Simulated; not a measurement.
# Calculated records

**Structural relaxation of random alloy of the zinc-blende GaAs-GaSb line, x = 0.75 (64 atoms)**

The cell holds 64 atoms: 32 Ga, 8 As and 24 Sb. Its edges and angles: a = 12.203 Å, b = 12.201 Å, c = 12.197 Å, α = 90.0°, β = 90.0°, γ = 90.0°. It derives from GaAs (zinc-blende GaAs-GaSb) and GaSb, repeated 2×2×2. zinc-blende GaAs-GaSb: 64 atoms, 24 of 32 As sites given to Sb at random, cell and internal coordinates interpolated linearly between the end members (Vegard's rule), displaced by a Gaussian of 0.02 Å. Lattice constants are starting values near those of PBE; then relaxed.

- method: Kohn-Sham DFT, PBE, PAW (set soft_2), plane waves (and 2 further levels or steps)
- program: unnamed code
- settings of one run: cutoff 420 eV, 2×2×2 k-mesh, Fermi-Dirac occupations, smearing width 0.1 eV, threads 6, repeats 1×1×1, PAW set soft 2
- cost: 5 runs, 82 s in all on 1 × NVIDIA H100 80GB HBM3 with 6 threads of AMD EPYC 7R13 (Zen 3), shared host (the runs of this entry)
- notes: Levels near the Fermi energy are neither full nor empty under the smearing, so no gap is quoted. The host structure and its lattice constant were typed by rule, without a check against the phase diagram. The levels lack spin–orbit coupling, which is large for the heavy elements here.
- energy change in the relaxation: -31.45 meV/atom
- r.m.s. displacement: 0.105 Å
- largest displacement: 0.193 Å
- free energy per atom: -4930.4055 eV/atom
- density: 5.26 g/cm³
- pressure: -0.003068 GPa
- r.m.s. force component: 0.00124 eV/Å
- wall time of the 5 DFT runs: 82 s

Relaxation lowers the energy by 31.4 meV/atom and moves atoms by 0.10 Å r.m.s.; the r.m.s. force component goes from 0.38 to 0.0012 eV/Å. Displacements are taken in the final cell, so they leave out its strain. By the final cutoffs no bond was broken or made. The cell grew by 0.3 % in volume.

[Hosts, paths, dates, database ids (printed as entryN), source tags and the programs' standing remarks are cut or masked in the printed files.]
